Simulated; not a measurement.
Sn wire along [111], 14 atoms a period, H-terminated: electronic bands.

Computed with an electronic-structure code: DFT PBE, plane waves, PAW; bands of a perfect wire; PAW set soft_1. Settings: cutoff 420 eV, 1×1×7 k-mesh, Fermi-Dirac occupations, smearing width 0.05 eV, PAW set soft 1. The program's warnings: k point list ram cut and xc potential rough in thin density.

Electronic bands along the path, in eV, zero at the Fermi level; v1 is the highest filled band, c1 the lowest empty one:

| point | v4 | v3 | v2 | v1 | c1 | c2 | c3 | c4 |
| --- | --- | --- | --- | --- | --- | --- | --- | --- |
| Γ | -1.86 | -1.81 | -1.81 | -1.12 | 1.15 | 1.87 | 1.88 | 1.89 |
| halfway | -1.86 | -1.67 | -1.67 | -1.34 | 1.21 | 1.62 | 1.62 | 1.89 |
| Z | -1.85 | -1.85 | -1.60 | -1.60 | 1.33 | 1.54 | 1.55 | 1.66 |

Q: What does this show?

The 214 valence electrons fill 107 bands exactly, which allows a gap. The path shows a direct gap of 2.27 eV (valence top at Γ, conduction bottom at Γ).

Cost of the run (SCF, bands and DOS, PBE, Sn7H9, 32 atoms, k-mesh 1×1×7, cutoff 420 eV): 3.2 min of wall time on 4 threads of Intel Xeon Platinum 8488C (Sapphire Rapids), shared host.

[Hosts, paths, dates, database ids (printed as entryN), source tags and the programs' standing remarks are cut or masked in the printed files.]
